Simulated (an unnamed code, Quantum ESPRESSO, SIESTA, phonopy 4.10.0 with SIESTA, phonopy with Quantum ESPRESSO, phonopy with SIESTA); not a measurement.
# GaH3 (Pm-3m): converging finite-displacement phonons, part 2 of 3

Wanted: convergence of finite-displacement phonons of GaH3 (Pm-3m).

Quantum ESPRESSO 7.5; DFT PBE, scalar-relativistic, plane waves, JTH PAW pseudopotentials (first level; the others are named where they enter).

So far, highest optical zone-centre mode (no LO-TO term) (cm⁻¹): step 5 (from forces to phonons, Quantum ESPRESSO PBE (own cell)) 1571.

The structure was built from a prototype and need not be the compound's stable phase.

**7. From forces to phonons, k mesh 16×16×16**

Level of this step: DFT PBE, numerical atomic orbitals (SZP), PseudoDojo norm-conserving pseudopotentials converted to PSML (phonopy 4.10.0 with SIESTA).

Contents of phonons.py:

```python
import numpy as np
import phonopy

ph = phonopy.load('phonopy_disp.yaml', produce_fc=False, is_nac=False)
f = np.load('forces.npy')
ph.forces = f - f.mean(axis=1, keepdims=True)
ph.produce_force_constants()
ph.symmetrize_force_constants()
ph.run_qpoints([[0, 0, 0]])
print('THz', np.round(ph.qpoints.frequencies[0], 3))
ph.set_irreps([0, 0, 0], degeneracy_tolerance=0.05)
ph.show_irreps()
```

On the command line:

```console
$ python phonons.py
```

Log:

```text
THz [-0.    -0.    -0.     6.645  6.645  6.645 12.394 12.394 12.394 48.928
 48.928 48.928]

-------------------------------
  Irreducible representations
-------------------------------
q-point: [0. 0. 0.]
Point group: m-3m
Point group at q-point: m-3m

Original rotation matrices:

     1         2         3         4         5         6
 --------  --------  --------  --------  --------  --------
  1  0  0  -1  0  0   0 -1  0   0  1  0  -1  0  0   1  0  0
  0  1  0   0 -1  0   1  0  0  -1  0  0   0 -1  0   0  1  0
  0  0  1   0  0 -1   0  0  1   0  0 -1   0  0  1   0  0 -1

     7         8         9        10        11        12
 --------  --------  --------  --------  --------  --------
[...]
13        14        15        16        17        18
 --------  --------  --------  --------  --------  --------
[...]
37        38        39        40        41        42
[...]
43        44        45        46        47        48
[...]
Transformation matrix:

 1.000  0.000  0.000
 0.000  1.000  0.000
 0.000  0.000  1.000
[...]
C4^2       sgh       C2        sgd       C3        S6
[...]
C2        sgd       C3        S6        C4        S4
[...]
C3        S6        C2        sgd       C3        S6
[...]
C4        S4        C3        S6        C4        S4
[...]
C3        S6        C2        sgd       C3        S6
 --------  --------  --------  --------  --------  --------
[...]
C2        sgd       C3        S6        C4        S4
 --------  --------  --------  --------  --------  --------
[...]
0  0 -1   0  0  1   0  0 -1   0  0  1   0  0 -1   0  0  1
  0 -1  0   0  1  0  -1  0  0   1  0  0   0  1  0   0 -1  0

Character table:

  1 (  -0.000): T1u
    ( 3,   0.0) ( 3, 180.0) ( 1,   0.0) ( 1, 180.0) ( 1, 180.0) ( 1,   0.0)
    ( 1,   0.0) ( 1, 180.0) ( 1, 180.0) ( 1,   0.0) ( 1, 180.0) ( 1,   0.0)
    ( 1, 180.0) ( 1,   0.0) ( 1, 180.0) ( 1,   0.0) ( 0,   0.0) ( 0,   0.0)
[...]
4 (   6.645): T1u
[...]
7 (  12.394): T2u
[...]
10 (  48.928): T1u
[...]
( 0,   0.0) ( 0,   0.0) ( 1, 180.0) ( 1,   0.0) ( 0,   0.0) ( 0,   0.0)
    ( 1, 180.0) ( 1,   0.0) ( 0,   0.0) ( 0,   0.0) ( 1,   0.0) ( 1, 180.0)
```

The highest optical mode goes from 1571 cm⁻¹ in the first run to 1632 cm⁻¹ in the same cell.

**8. Side by side: Quantum ESPRESSO PBE JTH PAW 50 (own cell) and SIESTA PBE SZP, k 16x16x16**

Both runs label their modes, so like is set beside like.

Numbers from this step:

- root-mean-square difference: 94.2 cm⁻¹
- largest difference: 116.3 cm⁻¹

Optical modes, paired by symmetry label. Frequencies side by side, by row:

```tsv
q (reciprocal lattice)	mode	Quantum ESPRESSO PBE JTH PAW 50 (own cell) (cm⁻¹)	SIESTA PBE SZP, k 16x16x16 (cm⁻¹)
0 0 0	4	337.9	221.7
0 0 0	5	337.9	221.7
0 0 0	6	337.9	221.7
0 0 0	7	510.4	413.4
0 0 0	8	510.4	413.4
0 0 0	9	510.4	413.4
0 0 0	10	1571	1632
0 0 0	11	1571	1632
0 0 0	12	1571	1632
```

The largest difference on the solved modes is 116.3 cm⁻¹, 7.4 % of the first level's highest frequency, on a mode that goes from 338 to 222 cm⁻¹.

**9. Displaced cells, k mesh 4×4×4**

Contents of forces.py:

```python
import os
import numpy as np
from ase.io import read, write
from ase.units import Rydberg
from ase.calculators.siesta import Siesta
from ase.calculators.siesta.parameters import Species
from glob import glob

def calculator(label):
    return Siesta(label='siesta', directory=label, command='mpirun -n 4 siesta < PREFIX.fdf > PREFIX.out', xc='PBE', basis_set='SZP',
                  energy_shift=0.002 * Rydberg, mesh_cutoff=800 * Rydberg, spin='non-polarized', pseudo_path=os.path.abspath('pseudo'), symlink_pseudos=True,
                  species=[Species(symbol=e, basis_set='SZP', pseudopotential=e + '.psml') for e in ['Ga', 'H']],
                  fdf_arguments={'kgrid.MonkhorstPack': ['4 0 0 0.0', '0 4 0 0.0', '0 0 4 0.0'], 'SCF.DM.Tolerance': 1e-6, 'MaxSCFIterations': 200, 'SCF.MustConverge': True,
                                 'ElectronicTemperature': '0.1 eV', 'SCF.Mixer.Weight': 0.2, 'SCF.Mixer.History': 8, 'Diag.ParallelOverK': True,
                                 'Grid.CellSampling': ['0.5 0.5 0.0', '0.5 0.0 0.5', '0.0 0.5 0.5']})

forces = []
for name in sorted(glob('POSCAR-*')):
    atoms = read(name, format='vasp')
    atoms.calc = calculator(name.replace('POSCAR', 'disp'))
    forces.append(atoms.get_forces())
    print(name, 'energy', round(atoms.get_potential_energy(), 6), 'eV  largest force', round(float(abs(forces[-1]).max()), 5), 'eV/A', flush=True)
np.save('forces.npy', np.array(forces))
```

Contents of POSCAR:

```
Ga H 
 1.0000000000000000
     3.4986538999999985    0.0000000000000000    0.0000000000000000
     0.0000000000000000    3.4986538999999985    0.0000000000000000
     0.0000000000000000    0.0000000000000000    3.4986538999999985
 Ga  H  
   1   3
Direct
  0.0000000000000000  0.0000000000000000  0.0000000000000000
  0.5000000000000000  0.0000000000000000  0.0000000000000000
  0.0000000000000000  0.5000000000000000  0.0000000000000000
  0.0000000000000000  0.0000000000000000  0.5000000000000000
```

Contents of displace.py:

```python
import phonopy
from phonopy.interface.calculator import read_crystal_structure, write_supercells_with_displacements

cell, info = read_crystal_structure('POSCAR', interface_mode='vasp')
ph = phonopy.Phonopy(cell, supercell_matrix=[1, 1, 1], primitive_matrix='P')
ph.generate_displacements(distance=0.02)
write_supercells_with_displacements('vasp', ph.supercell, ph.supercells_with_displacements)
ph.save('phonopy_disp.yaml')
print(len(ph.supercells_with_displacements), 'displaced supercells of', len(ph.supercell), 'atoms')
```

On the command line:

```console
$ python displace.py
$ python forces.py
```

Log:

```text
POSCAR-001 energy -2126.455859 eV  largest force 0.10158 eV/A
POSCAR-002 energy -2126.455547 eV  largest force 0.12465 eV/A
```

The largest force components lie between 0.10 and 0.12 eV/Å.

**10. From forces to phonons, k mesh 4×4×4**

phonons.py is that of step 7.

On the command line:

```console
$ python phonons.py
```

Log:

```text
THz [ 0.     0.     0.     2.794  2.794  2.794 10.874 10.874 10.874 48.298
 48.298 48.298]

-------------------------------
  Irreducible representations
-------------------------------
q-point: [0. 0. 0.]
Point group: m-3m
Point group at q-point: m-3m

Original rotation matrices:

     1         2         3         4         5         6
 --------  --------  --------  --------  --------  --------
  1  0  0  -1  0  0   0 -1  0   0  1  0  -1  0  0   1  0  0
  0  1  0   0 -1  0   1  0  0  -1  0  0   0 -1  0   0  1  0
  0  0  1   0  0 -1   0  0  1   0  0 -1   0  0  1   0  0 -1

     7         8         9        10        11        12
 --------  --------  --------  --------  --------  --------
[...]
13        14        15        16        17        18
 --------  --------  --------  --------  --------  --------
[...]
37        38        39        40        41        42
[...]
43        44        45        46        47        48
[...]
Transformation matrix:

 1.000  0.000  0.000
 0.000  1.000  0.000
 0.000  0.000  1.000
[...]
C4^2       sgh       C2        sgd       C3        S6
[...]
C2        sgd       C3        S6        C4        S4
[...]
C3        S6        C2        sgd       C3        S6
[...]
C4        S4        C3        S6        C4        S4
[...]
C3        S6        C2        sgd       C3        S6
 --------  --------  --------  --------  --------  --------
[...]
C2        sgd       C3        S6        C4        S4
 --------  --------  --------  --------  --------  --------
[...]
0  0 -1   0  0  1   0  0 -1   0  0  1   0  0 -1   0  0  1
  0 -1  0   0  1  0  -1  0  0   1  0  0   0  1  0   0 -1  0

Character table:

  1 (  -0.000): T1u
    ( 3,   0.0) ( 3, 180.0) ( 1,   0.0) ( 1, 180.0) ( 1, 180.0) ( 1,   0.0)
    ( 1,   0.0) ( 1, 180.0) ( 1, 180.0) ( 1,   0.0) ( 1, 180.0) ( 1,   0.0)
    ( 1, 180.0) ( 1,   0.0) ( 1, 180.0) ( 1,   0.0) ( 0,   0.0) ( 0,   0.0)
[...]
4 (   2.794): T1u
[...]
7 (  10.874): T2u
[...]
10 (  48.298): T1u
[...]
( 0,   0.0) ( 0,   0.0) ( 1, 180.0) ( 1,   0.0) ( 0,   0.0) ( 0,   0.0)
    ( 1, 180.0) ( 1,   0.0) ( 0,   0.0) ( 0,   0.0) ( 1,   0.0) ( 1, 180.0)
```

The highest optical mode goes from 1571 cm⁻¹ in the first run to 1611 cm⁻¹ in the same cell.

**11. The two compared: Quantum ESPRESSO PBE JTH PAW 50 (own cell) and SIESTA PBE SZP, k 4x4x4**

Worked out from the results:

| Quantity | Value |
| --- | --- |
| root-mean-square difference | 166.6 cm⁻¹ |
| largest difference | 244.8 cm⁻¹ |

Optical modes, paired by symmetry label. Frequencies side by side, by row:

```tsv
q (reciprocal lattice)	mode	Quantum ESPRESSO PBE JTH PAW 50 (own cell) (cm⁻¹)	SIESTA PBE SZP, k 4x4x4 (cm⁻¹)
0 0 0	4	337.9	93.18
0 0 0	5	337.9	93.18
0 0 0	6	337.9	93.18
0 0 0	7	510.4	362.7
0 0 0	8	510.4	362.7
0 0 0	9	510.4	362.7
0 0 0	10	1571	1611
0 0 0	11	1571	1611
0 0 0	12	1571	1611
```

The largest difference on the solved modes is 244.8 cm⁻¹, 16 % of the first level's highest frequency, on a mode that goes from 338 to 93 cm⁻¹.

**12. Forces on displaced atoms, k mesh 6×6×6**

Changes to forces.py since step 9:

```diff
@@ -12,3 +12,3 @@
                   species=[Species(symbol=e, basis_set='SZP', pseudopotential=e + '.psml') for e in ['Ga', 'H']],
-                  fdf_arguments={'kgrid.MonkhorstPack': ['4 0 0 0.0', '0 4 0 0.0', '0 0 4 0.0'], 'SCF.DM.Tolerance': 1e-6, 'MaxSCFIterations': 200, 'SCF.MustConverge': True,
+                  fdf_arguments={'kgrid.MonkhorstPack': ['6 0 0 0.0', '0 6 0 0.0', '0 0 6 0.0'], 'SCF.DM.Tolerance': 1e-6, 'MaxSCFIterations': 200, 'SCF.MustConverge': True,
                                  'ElectronicTemperature': '0.1 eV', 'SCF.Mixer.Weight': 0.2, 'SCF.Mixer.History': 8, 'Diag.ParallelOverK': True,
```

POSCAR is that of step 9.

displace.py is that of step 9.

On the command line:

```console
$ python displace.py
$ python forces.py
```

Log:

```text
POSCAR-001 energy -2126.615203 eV  largest force 0.11223 eV/A
POSCAR-002 energy -2126.614983 eV  largest force 0.12996 eV/A
```

The largest force components lie between 0.11 and 0.13 eV/Å.

**13. Force constants by phonopy, k mesh 6×6×6**

phonons.py is that of step 10.

On the command line:

```console
$ python phonons.py
```

Log:

```text
THz [-0.    -0.    -0.     7.109  7.109  7.109 12.772 12.772 12.772 49.055
 49.055 49.055]

-------------------------------
  Irreducible representations
-------------------------------
q-point: [0. 0. 0.]
Point group: m-3m
Point group at q-point: m-3m

Original rotation matrices:

     1         2         3         4         5         6
 --------  --------  --------  --------  --------  --------
  1  0  0  -1  0  0   0 -1  0   0  1  0  -1  0  0   1  0  0
  0  1  0   0 -1  0   1  0  0  -1  0  0   0 -1  0   0  1  0
  0  0  1   0  0 -1   0  0  1   0  0 -1   0  0  1   0  0 -1

     7         8         9        10        11        12
 --------  --------  --------  --------  --------  --------
[...]
13        14        15        16        17        18
 --------  --------  --------  --------  --------  --------
[...]
37        38        39        40        41        42
[...]
43        44        45        46        47        48
[...]
Transformation matrix:

 1.000  0.000  0.000
 0.000  1.000  0.000
 0.000  0.000  1.000
[...]
C4^2       sgh       C2        sgd       C3        S6
[...]
C2        sgd       C3        S6        C4        S4
[...]
C3        S6        C2        sgd       C3        S6
[...]
C4        S4        C3        S6        C4        S4
[...]
C3        S6        C2        sgd       C3        S6
 --------  --------  --------  --------  --------  --------
[...]
C2        sgd       C3        S6        C4        S4
 --------  --------  --------  --------  --------  --------
[...]
0  0 -1   0  0  1   0  0 -1   0  0  1   0  0 -1   0  0  1
  0 -1  0   0  1  0  -1  0  0   1  0  0   0  1  0   0 -1  0

Character table:

  1 (  -0.000): T1u
    ( 3,   0.0) ( 3, 180.0) ( 1,   0.0) ( 1, 180.0) ( 1, 180.0) ( 1,   0.0)
    ( 1,   0.0) ( 1, 180.0) ( 1, 180.0) ( 1,   0.0) ( 1, 180.0) ( 1,   0.0)
    ( 1, 180.0) ( 1,   0.0) ( 1, 180.0) ( 1,   0.0) ( 0,   0.0) ( 0,   0.0)
[...]
4 (   7.109): T1u
[...]
7 (  12.772): T2u
[...]
10 (  49.055): T1u
[...]
( 0,   0.0) ( 0,   0.0) ( 1, 180.0) ( 1,   0.0) ( 0,   0.0) ( 0,   0.0)
    ( 1, 180.0) ( 1,   0.0) ( 0,   0.0) ( 0,   0.0) ( 1,   0.0) ( 1, 180.0)
```

The highest optical mode goes from 1571 cm⁻¹ in the first run to 1636 cm⁻¹ in the same cell.

**14. Side by side: Quantum ESPRESSO PBE JTH PAW 50 (own cell) and SIESTA PBE SZP, k 6x6x6**

Numbers from this step:

* root-mean-square difference: 84.68 cm⁻¹
* largest difference: 100.8 cm⁻¹

Optical modes, paired by symmetry label. Frequencies side by side, by row:

```tsv
q (reciprocal lattice)	mode	Quantum ESPRESSO PBE JTH PAW 50 (own cell) (cm⁻¹)	SIESTA PBE SZP, k 6x6x6 (cm⁻¹)
0 0 0	4	337.9	237.1
0 0 0	5	337.9	237.1
0 0 0	6	337.9	237.1
0 0 0	7	510.4	426
0 0 0	8	510.4	426
0 0 0	9	510.4	426
0 0 0	10	1571	1636
0 0 0	11	1571	1636
0 0 0	12	1571	1636
```

The largest difference on the solved modes is 100.8 cm⁻¹, 6.4 % of the first level's highest frequency, on a mode that goes from 338 to 237 cm⁻¹.

**15. Forces on displaced atoms, k mesh 9×9×9**

Changes to forces.py since step 12:

```diff
@@ -12,3 +12,3 @@
                   species=[Species(symbol=e, basis_set='SZP', pseudopotential=e + '.psml') for e in ['Ga', 'H']],
-                  fdf_arguments={'kgrid.MonkhorstPack': ['6 0 0 0.0', '0 6 0 0.0', '0 0 6 0.0'], 'SCF.DM.Tolerance': 1e-6, 'MaxSCFIterations': 200, 'SCF.MustConverge': True,
+                  fdf_arguments={'kgrid.MonkhorstPack': ['9 0 0 0.0', '0 9 0 0.0', '0 0 9 0.0'], 'SCF.DM.Tolerance': 1e-6, 'MaxSCFIterations': 200, 'SCF.MustConverge': True,
                                  'ElectronicTemperature': '0.1 eV', 'SCF.Mixer.Weight': 0.2, 'SCF.Mixer.History': 8, 'Diag.ParallelOverK': True,
```

POSCAR is that of step 12.

displace.py is that of step 12.

On the command line:

```console
$ python displace.py
$ python forces.py
```

Log:

```text
POSCAR-001 energy -2126.602303 eV  largest force 0.1087 eV/A
POSCAR-002 energy -2126.602055 eV  largest force 0.12898 eV/A
```

The largest force components lie between 0.11 and 0.13 eV/Å.

**16. Force constants by phonopy, k mesh 9×9×9**

phonons.py is that of step 13.

On the command line:

```console
$ python phonons.py
```

Log:

```text
THz [-0.    -0.     0.     6.599  6.599  6.599 12.393 12.393 12.393 48.99
 48.99  48.99 ]

-------------------------------
  Irreducible representations
-------------------------------
q-point: [0. 0. 0.]
Point group: m-3m
Point group at q-point: m-3m

Original rotation matrices:

     1         2         3         4         5         6
 --------  --------  --------  --------  --------  --------
  1  0  0  -1  0  0   0 -1  0   0  1  0  -1  0  0   1  0  0
  0  1  0   0 -1  0   1  0  0  -1  0  0   0 -1  0   0  1  0
  0  0  1   0  0 -1   0  0  1   0  0 -1   0  0  1   0  0 -1

     7         8         9        10        11        12
 --------  --------  --------  --------  --------  --------
[...]
13        14        15        16        17        18
 --------  --------  --------  --------  --------  --------
[...]
37        38        39        40        41        42
[...]
43        44        45        46        47        48
[...]
Transformation matrix:

 1.000  0.000  0.000
 0.000  1.000  0.000
 0.000  0.000  1.000

[...]
C4^2       sgh       C2        sgd       C3        S6
[...]
C2        sgd       C3        S6        C4        S4
[...]
C3        S6        C2        sgd       C3        S6
[...]
C4        S4        C3        S6        C4        S4
[...]
C3        S6        C2        sgd       C3        S6
 --------  --------  --------  --------  --------  --------
[...]
C2        sgd       C3        S6        C4        S4
 --------  --------  --------  --------  --------  --------
[...]
0  0 -1   0  0  1   0  0 -1   0  0  1   0  0 -1   0  0  1
  0 -1  0   0  1  0  -1  0  0   1  0  0   0  1  0   0 -1  0

Character table:

  1 (  -0.000): T1u
    ( 3,   0.0) ( 3, 180.0) ( 1,   0.0) ( 1, 180.0) ( 1, 180.0) ( 1,   0.0)
    ( 1,   0.0) ( 1, 180.0) ( 1, 180.0) ( 1,   0.0) ( 1, 180.0) ( 1,   0.0)
    ( 1, 180.0) ( 1,   0.0) ( 1, 180.0) ( 1,   0.0) ( 0,   0.0) ( 0,   0.0)
[...]
4 (   6.599): T1u
[...]
7 (  12.393): T2u
[...]
10 (  48.990): T1u
[...]
( 0,   0.0) ( 0,   0.0) ( 1, 180.0) ( 1,   0.0) ( 0,   0.0) ( 0,   0.0)
    ( 1, 180.0) ( 1,   0.0) ( 0,   0.0) ( 0,   0.0) ( 1,   0.0) ( 1, 180.0)
```

The highest optical mode goes from 1571 cm⁻¹ in the first run to 1634 cm⁻¹ in the same cell.

**17. The two compared: Quantum ESPRESSO PBE JTH PAW 50 (own cell) and SIESTA PBE SZP, k 9x9x9**

Worked out from the results:

| Item | Value |
| --- | --- |
| root-mean-square difference | 95.29 cm⁻¹ |
| largest difference | 117.8 cm⁻¹ |

Optical modes, paired by symmetry label. Frequencies side by side, by row:

```tsv
q (reciprocal lattice)	mode	Quantum ESPRESSO PBE JTH PAW 50 (own cell) (cm⁻¹)	SIESTA PBE SZP, k 9x9x9 (cm⁻¹)
0 0 0	4	337.9	220.1
0 0 0	5	337.9	220.1
0 0 0	6	337.9	220.1
0 0 0	7	510.4	413.4
0 0 0	8	510.4	413.4
0 0 0	9	510.4	413.4
0 0 0	10	1571	1634
0 0 0	11	1571	1634
0 0 0	12	1571	1634
```

The largest difference on the solved modes is 117.8 cm⁻¹, 7.5 % of the first level's highest frequency, on a mode that goes from 338 to 220 cm⁻¹.

[end of part 2 of 3]

[Host names and launcher messages were left out of these logs when they were recorded.]

[Logs are printed without paths, hosts, clocks, repeated set-up lines and the standing remarks that a program may print on its own settings, such as how far it seeks lower states.]

[Hosts, paths, dates, database ids (printed as entryN), source tags and the programs' standing remarks are cut or masked in the printed files.]
